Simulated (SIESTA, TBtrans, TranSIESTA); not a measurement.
# two W(110) faces with their outer planes 2.6 Å apart: electron transport, first of a series, part 3 of 4

Aim: the trend of the conductance over a series that starts from two W(110) faces with their outer planes 2.6 Å apart. The current runs along the third cell vector; the first and last atoms are layers of the leads.

SIESTA 5.4.2, TranSIESTA 5.4.2 and TBtrans 5.4.2; PBE, numerical atomic orbitals (DZP), PseudoDojo norm-conserving files converted to PSML; Green functions with half-infinite leads (the session's first sound run).

So far, conductance (G₀): step 4 (T(E) at 0 V, case gap 2.6 Å) 0.647; step 6 (another cell, case gap 3.1 Å) 0.342. Also open channels of the lead: step 4 0.895.

### 8. T(E) at 0 V, case gap 3.6 Å

This step: PBE, numerical atomic orbitals (DZP), PseudoDojo norm-conserving files converted to PSML; open system by non-equilibrium Green functions (TBtrans 5.4.2).

Contents of TBT.fdf:

```
TS.Voltage 0 eV
%block TBT.k
  16 0 0 0.0
  0 18 0 0.0
  0 0 1 0.0
%endblock TBT.k
%block TBT.Contour.line
  from -1.02 eV to 1.02 eV
  delta 0.04 eV
  method mid-rule
%endblock TBT.Contour.line
TBT.T.Bulk true
TBT.DOS.Gf true
TBT.T.Eig 0
TBT.Elecs.Eta 0.0001 eV
%include DEV.fdf
```

Run with:

```
OMP_NUM_THREADS=1 mpirun -n 4 tbtrans TBT.fdf > s2.tbt0.out
```

Output:

```text
[set-up: chosen lines alone; mixer, timer, moment and ruler lines and repeats of a warning are left out throughout]
                           *  WELCOME TO TBtrans  *
reinit: Reading from file TBT.fdf
reinit: System Label: DEV
tbt: Number of transport k-points = 146
tbt: Electronic temperature (reference)             =  300.0000 K
tbt: No applied bias
tbt:           >> Electrodes <<
tbt: >> Left
tbt:   Chemical shift                               =    0.000000 eV
tbt:   Electronic temperature                       =  300.000000 K
[...]
tbt:   Chemical shift                               =    0.000000 eV
tbt:   Electronic temperature                       =  300.000000 K
tbt:   Electrode self-energy imaginary Eta          =  0.1000E-03 eV
ts:              >> TBtrans contour <<
 Left principal cell is perfect!
 Right principal cell is perfect!
Region (4): [A]-device
  [ 5 -- 8 ]
  [ 1 -- 4 ]
  [ 5 -- 7 ]
  [ 9 -- 12 ]
  [ 6 -- 8 ]
Region (3): [TRI] device region
tbt: [memory] sum of electrode and sparse: 8.263 MB
tbt: Estimated file size of DEV.TBT.nc: 6.571 MB
[...]
Currents (ensure entire Fermi function window):
Left -> Right, V [V] / I [A]:  0.00000     V /  0.00000     A
Left -> Right, V [V] / P [W]:  0.00000     V /  0.00000     W
```

Run time: 52 s. Hardware: 4 MPI ranks of Intel Xeon Platinum 8375C at 2.90GHz (Ice Lake), shared host; peak memory 0.22 GiB.

One spin. Transmission against energy, zero at the Fermi level:

energy (eV), transmission and a bar from the least value:
```
   -1.000      0.262 ############
   -0.920      0.262 ############
   -0.800      0.223 #######
   -0.720      0.219 #######
   -0.600      0.183 ##
   -0.520      0.171 #
   -0.440      0.163 
   -0.320      0.175 #
   -0.240      0.174 #
   -0.160      0.175 #
   -0.040      0.179 ##
    0.000      0.185 ###
    0.040      0.190 ###
    0.160      0.216 ######
    0.240      0.213 ######
    0.320      0.248 ##########
    0.440      0.300 ################
    0.520      0.306 #################
    0.600      0.322 ###################
    0.720      0.351 ######################
    0.800      0.374 #########################
    0.920      0.402 ############################
    1.000      0.420 ##############################
```

The conductance is 0.186 G0, 0.29 times that of the case gap 2.6 Å. Per area that is a resistance of 0.00497 Ω µm², or 3.94 fΩ m² once the contact resistance of the lead's 0.8964 channels (thermal mean) is taken off.

### 9. The junction at zero bias, case gap 4.1 Å

This step: PBE, numerical atomic orbitals (DZP), PseudoDojo norm-conserving files converted to PSML; open system by non-equilibrium Green functions (TranSIESTA 5.4.2).

Changed here: gap 4.1 Å.

Contents of DEV.fdf:

```
SystemLabel DEV
NumberOfAtoms 12
NumberOfSpecies 1
%block ChemicalSpeciesLabel
  1 74 W
%endblock ChemicalSpeciesLabel
LatticeConstant 1.0 Ang
%block LatticeVectors
  3.180000 0.000000 0.000000
  1.590000 2.248600 0.000000
  0.000000 0.000000 28.834595
%endblock LatticeVectors
AtomicCoordinatesFormat Ang
%block AtomicCoordinatesAndAtomicSpecies
  0.000000 0.000000 1.124300 1
  1.590000 0.000000 3.372899 1
  0.000000 0.000000 5.621499 1
  1.590000 0.000000 7.870098 1
  0.000000 0.000000 10.118698 1
  1.590000 0.000000 12.367298 1
  0.000000 0.000000 16.467298 1
  1.590000 0.000000 18.715897 1
  0.000000 0.000000 20.964497 1
  1.590000 0.000000 23.213096 1
  0.000000 0.000000 25.461696 1
  1.590000 0.000000 27.710295 1
%endblock AtomicCoordinatesAndAtomicSpecies
XC.Functional GGA
XC.Authors PBE
PAO.BasisSize DZP
PAO.EnergyShift 0.01 Ry
PAO.SplitNorm 0.15
Mesh.Cutoff 300 Ry
ElectronicTemperature 300 K
Spin non-polarized
MaxSCFIterations 200
SCF.MustConverge true
SCF.DM.Tolerance 0.002
SCF.H.Tolerance 0.03 eV
TS.SCF.DM.Tolerance 0.0001
TS.SCF.H.Tolerance 2.205e-04 Ry
SCF.Mixer.Method Pulay
SCF.Mixer.Weight 0.05
SCF.Mixer.History 10
WriteMullikenPop 1
%block kgrid.MonkhorstPack
  8 0 0 0.0
  0 10 0 0.0
  0 0 2 0.0
%endblock kgrid.MonkhorstPack
%block TS.Elecs
  Left
  Right
%endblock TS.Elecs
%block TS.Elec.Left
  HS ELEC.TSHS
  DM-init bulk
  chemical-potential Left
  semi-inf-direction -A3
  electrode-position 1
  bulk true
  Eta 0.0001 eV
  Out-of-core true
  tbt.Out-of-core false
%endblock TS.Elec.Left
%block TS.Elec.Right
  HS ELEC.TSHS
  DM-init bulk
  chemical-potential Right
  semi-inf-direction +A3
  electrode-position end -1
  bulk true
  Eta 0.0001 eV
  Out-of-core true
  tbt.Out-of-core false
%endblock TS.Elec.Right
%block TS.ChemPots
  Left
  Right
%endblock TS.ChemPots
%block TS.ChemPot.Left
  mu V/2
  contour.eq
    begin
      C-Left
      T-Left
    end
%endblock TS.ChemPot.Left
%block TS.Contour.C-Left
  part circle
  from -100.0 eV + V/2 to -10 kT + V/2
  points 40
  method g-legendre
%endblock TS.Contour.C-Left
%block TS.Contour.T-Left
  part tail
  from prev to inf
  points 10
  method g-fermi
%endblock TS.Contour.T-Left
%block TS.ChemPot.Right
  mu -V/2
  contour.eq
    begin
      C-Right
      T-Right
    end
%endblock TS.ChemPot.Right
%block TS.Contour.C-Right
  part circle
  from -100.0 eV - V/2 to -10 kT - V/2
  points 40
  method g-legendre
%endblock TS.Contour.C-Right
%block TS.Contour.T-Right
  part tail
  from prev to inf
  points 10
  method g-fermi
%endblock TS.Contour.T-Right
TS.Elecs.Neglect.Principal true
TS.Contours.Eq.Pole 2.5 eV
%block TS.Contours.nEq
  neq
%endblock TS.Contours.nEq
%block TS.Contour.nEq.neq
  part line
  from -|V|/2 - 5 kT to |V|/2 + 5 kT
  delta 0.02 eV
  method mid-rule
%endblock TS.Contour.nEq.neq
Diag.ParallelOverK true
SaveElectrostaticPotential true
DM.UseSaveDM true
SolutionMethod transiesta
TS.Voltage 0 eV
TS.SCF.dQ.Converge false
TS.Contours.nEq.Eta 0.005 eV
```

Run with:

```
OMP_NUM_THREADS=1 mpirun -n 4 siesta DEV.fdf > s3.scf0.out
```

Output:

```text
[...]
initatomlists: Number of atoms, orbitals, and projectors:     12   228   384
siesta: k-grid: Number of k-points = 93
ts: Voltage                                         =    0.0000 Volts
Attempting to read DM, EDM from TSDE file... Failed...
Attempting to read DM from file... Failed...
InitMesh: MESH = 32 x 30 x 324 = 311040
[...]
iscf     Eharris(eV)        E_KS(eV)     FreeEng(eV)     dDmax    Ef(eV) dHmax(eV)
[...]
ts-scf:   32   -31876.398825   -31876.401894   -31876.401894  0.000037 -3.807023  0.006266
[...]
ts-scf:   34   -31876.378928   -31876.386658   -31876.386658  0.000125 -3.807023  0.001875
ts-q:    54.856    54.821     1.162    54.821     1.162  0.109E-02
ts-scf:   35   -31876.377534   -31876.382114   -31876.382114  0.000088 -3.807023  0.002691
[...]
SCF Convergence by DM+H criterion
max |DM_out - DM_in|         :     0.0000884927
max |H_out - H_in|      (eV) :     0.0026910675
     Q(TS) - Q(dev)          :     0.0010936651
SCF cycle converged after 35 iterations
Total charge                  [Q]  :    168.00109
Excess charge                [dQ]  :  1.09367E-03
siesta:         Total =  -24755.995730
siesta:         Fermi =      -3.807023
Job completed
```

The job ended after 2.8 min (4 MPI ranks; peak memory 0.98 GiB).

The open region is not held to a fixed charge; it ends 0.0011 electron over neutrality, which is small.

### 10. T(E) at 0 V, case gap 4.1 Å

This step: PBE, numerical atomic orbitals (DZP), PseudoDojo norm-conserving files converted to PSML; open system by non-equilibrium Green functions (TBtrans 5.4.2).

TBT.fdf is that of step 8.

Run with:

```
OMP_NUM_THREADS=1 mpirun -n 4 tbtrans TBT.fdf > s3.tbt0.out
```

Output:

```text
[set-up: chosen lines alone; mixer, timer, moment and ruler lines and repeats of a warning are left out throughout]
                           *  WELCOME TO TBtrans  *
reinit: Reading from file TBT.fdf
reinit: System Label: DEV
tbt: Number of transport k-points = 146
tbt: Electronic temperature (reference)             =  300.0000 K
tbt: No applied bias
tbt:           >> Electrodes <<
tbt: >> Left
tbt:   Chemical shift                               =    0.000000 eV
tbt:   Electronic temperature                       =  300.000000 K
[...]
tbt:   Chemical shift                               =    0.000000 eV
tbt:   Electronic temperature                       =  300.000000 K
tbt:   Electrode self-energy imaginary Eta          =  0.1000E-03 eV
ts:              >> TBtrans contour <<
 Left principal cell is perfect!
 Right principal cell is perfect!
Region (4): [A]-device
  [ 5 -- 8 ]
  [ 1 -- 4 ]
  [ 5 -- 7 ]
  [ 9 -- 12 ]
  [ 6 -- 8 ]
Region (3): [TRI] device region
tbt: [memory] sum of electrode and sparse: 8.152 MB
tbt: Estimated file size of DEV.TBT.nc: 6.571 MB
[...]
Currents (ensure entire Fermi function window):
Left -> Right, V [V] / I [A]:  0.00000     V /  0.00000     A
Left -> Right, V [V] / P [W]:  0.00000     V /  0.00000     W
```

The job ended after 55 s (4 MPI ranks; peak memory 0.21 GiB).

One spin. The transmission by energy, zero at the Fermi level:

| energy (eV) | transmission |
| --- | --- |
| -1.000 | 0.174 |
| -0.960 | 0.156 |
| -0.880 | 0.162 |
| -0.840 | 0.154 |
| -0.800 | 0.155 |
| -0.720 | 0.148 |
| -0.680 | 0.151 |
| -0.640 | 0.138 |
| -0.560 | 0.112 |
| -0.520 | 0.109 |
| -0.440 | 0.115 |
| -0.400 | 0.115 |
| -0.360 | 0.128 |
| -0.280 | 0.107 |
| -0.240 | 0.109 |
| -0.200 | 0.115 |
| -0.120 | 0.127 |
| -0.080 | 0.132 |
| -0.040 | 0.120 |
| 0.000 | 0.138 |
| 0.040 | 0.151 |
| 0.080 | 0.147 |
| 0.120 | 0.155 |
| 0.200 | 0.171 |
| 0.240 | 0.192 |
| 0.280 | 0.204 |
| 0.360 | 0.226 |
| 0.400 | 0.259 |
| 0.440 | 0.271 |
| 0.520 | 0.273 |
| 0.560 | 0.280 |
| 0.640 | 0.297 |
| 0.680 | 0.318 |
| 0.720 | 0.342 |
| 0.800 | 0.363 |
| 0.840 | 0.369 |
| 0.880 | 0.376 |
| 0.960 | 0.380 |
| 1.000 | 0.390 |

The conductance is 0.137 G0, 0.21 times that of the case gap 2.6 Å. Per area that is a resistance of 0.00673 Ω µm², or 5.70 fΩ m² once the contact resistance of the lead's 0.8964 channels (thermal mean) is taken off.

### 11. The junction at zero bias, case gap 4.6 Å

This step: PBE, numerical atomic orbitals (DZP), PseudoDojo norm-conserving files converted to PSML; open system by non-equilibrium Green functions (TranSIESTA 5.4.2).

Changed here: gap 4.6 Å.

Edit DEV.fdf of step 9 so:

```diff
@@ -10,3 +10,3 @@
   1.590000 2.248600 0.000000
-  0.000000 0.000000 28.834595
+  0.000000 0.000000 29.334595
 %endblock LatticeVectors
@@ -20,8 +20,8 @@
   1.590000 0.000000 12.367298 1
-  0.000000 0.000000 16.467298 1
-  1.590000 0.000000 18.715897 1
-  0.000000 0.000000 20.964497 1
-  1.590000 0.000000 23.213096 1
-  0.000000 0.000000 25.461696 1
-  1.590000 0.000000 27.710295 1
+  0.000000 0.000000 16.967298 1
+  1.590000 0.000000 19.215897 1
+  0.000000 0.000000 21.464497 1
+  1.590000 0.000000 23.713096 1
+  0.000000 0.000000 25.961696 1
+  1.590000 0.000000 28.210295 1
 %endblock AtomicCoordinatesAndAtomicSpecies
```

Run with:

```
OMP_NUM_THREADS=1 mpirun -n 4 siesta DEV.fdf > s4.scf0.out
```

Output:

```text
[...]
initatomlists: Number of atoms, orbitals, and projectors:     12   228   384
siesta: k-grid: Number of k-points = 93
ts: Voltage                                         =    0.0000 Volts
Attempting to read DM, EDM from TSDE file... Failed...
Attempting to read DM from file... Failed...
InitMesh: MESH = 32 x 30 x 324 = 311040
[...]
iscf     Eharris(eV)        E_KS(eV)     FreeEng(eV)     dDmax    Ef(eV) dHmax(eV)
[...]
ts-scf:   31   -31876.209287   -31876.172275   -31876.172275  0.000305 -3.806848  0.032093
[...]
ts-scf:   33   -31876.194565   -31876.160894   -31876.160894  0.000283 -3.806848  0.006522
ts-q:    54.865    54.821     1.158    54.821     1.158  0.114E-02
ts-scf:   34   -31876.166270   -31876.163503   -31876.163503  0.000064 -3.806848  0.001014
[...]
SCF Convergence by DM+H criterion
max |DM_out - DM_in|         :     0.0000641238
max |H_out - H_in|      (eV) :     0.0010139440
     Q(TS) - Q(dev)          :     0.0011371568
SCF cycle converged after 34 iterations
Total charge                  [Q]  :    168.00114
Excess charge                [dQ]  :  1.13716E-03
siesta:         Total =  -24755.777118
siesta:         Fermi =      -3.806848
Job completed
```

The job ended after 2.7 min (4 MPI ranks; peak memory 0.98 GiB).

The open region is not held to a fixed charge; it ends 0.0011 electron over neutrality, which is small.

### 12. T(E) at 0 V, case gap 4.6 Å

This step: PBE, numerical atomic orbitals (DZP), PseudoDojo norm-conserving files converted to PSML; open system by non-equilibrium Green functions (TBtrans 5.4.2).

TBT.fdf is that of step 10.

Run with:

```
OMP_NUM_THREADS=1 mpirun -n 4 tbtrans TBT.fdf > s4.tbt0.out
```

Output:

```text
[set-up: chosen lines alone; mixer, timer, moment and ruler lines and repeats of a warning are left out throughout]
                           *  WELCOME TO TBtrans  *
reinit: Reading from file TBT.fdf
reinit: System Label: DEV
tbt: Number of transport k-points = 146
tbt: Electronic temperature (reference)             =  300.0000 K
tbt: No applied bias
tbt:           >> Electrodes <<
tbt: >> Left
tbt:   Chemical shift                               =    0.000000 eV
tbt:   Electronic temperature                       =  300.000000 K
[...]
tbt:   Chemical shift                               =    0.000000 eV
tbt:   Electronic temperature                       =  300.000000 K
tbt:   Electrode self-energy imaginary Eta          =  0.1000E-03 eV
ts:              >> TBtrans contour <<
 Left principal cell is perfect!
 Right principal cell is perfect!
Region (4): [A]-device
  [ 5 -- 8 ]
  [ 1 -- 4 ]
  [ 5 -- 6 ]
  [ 9 -- 12 ]
  [ 7 -- 8 ]
Region (3): [TRI] device region
tbt: [memory] sum of electrode and sparse: 8.072 MB
tbt: Estimated file size of DEV.TBT.nc: 6.571 MB
[...]
Currents (ensure entire Fermi function window):
Left -> Right, V [V] / I [A]:  0.00000     V /  0.00000     A
Left -> Right, V [V] / P [W]:  0.00000     V /  0.00000     W
```

Wall time 56 s (4 MPI ranks); peak memory 0.21 GiB.

One spin. The transmission by energy, zero at the Fermi level:

| energy (eV) | transmission |
| --- | --- |
| -1.000 | 0.106 |
| -0.920 | 0.124 |
| -0.880 | 0.120 |
| -0.800 | 0.121 |
| -0.760 | 0.126 |
| -0.720 | 0.126 |
| -0.640 | 0.121 |
| -0.600 | 0.109 |
| -0.520 | 0.115 |
| -0.440 | 0.115 |
| -0.360 | 0.0955 |
| -0.320 | 0.0949 |
| -0.240 | 0.101 |
| -0.160 | 0.105 |
| -0.120 | 0.107 |
| -0.040 | 0.112 |
| 0.000 | 0.122 |
| 0.040 | 0.137 |
| 0.120 | 0.148 |
| 0.160 | 0.166 |
| 0.240 | 0.196 |
| 0.320 | 0.227 |
| 0.360 | 0.219 |
| 0.440 | 0.234 |
| 0.480 | 0.243 |
| 0.520 | 0.228 |
| 0.600 | 0.234 |
| 0.640 | 0.233 |
| 0.720 | 0.259 |
| 0.800 | 0.267 |
| 0.880 | 0.256 |
| 0.920 | 0.255 |
| 1.000 | 0.265 |

The conductance is 0.123 G0, 0.19 times that of the case gap 2.6 Å. Per area that is a resistance of 0.00748 Ω µm², or 6.45 fΩ m² once the contact resistance of the lead's 0.8964 channels (thermal mean) is taken off.

(Part 3 of 4 ends here.)

[Logs are printed without paths, hosts, clocks, repeated set-up lines and the standing remarks that a program may print on its own settings, such as how far it seeks lower states.]

[Hosts, paths, dates, database ids (printed as entryN), source tags and the programs' standing remarks are cut or masked in the printed files.]

[The hand estimate by Mott's formula is printed only where it lies within 25 % of the full integral.]
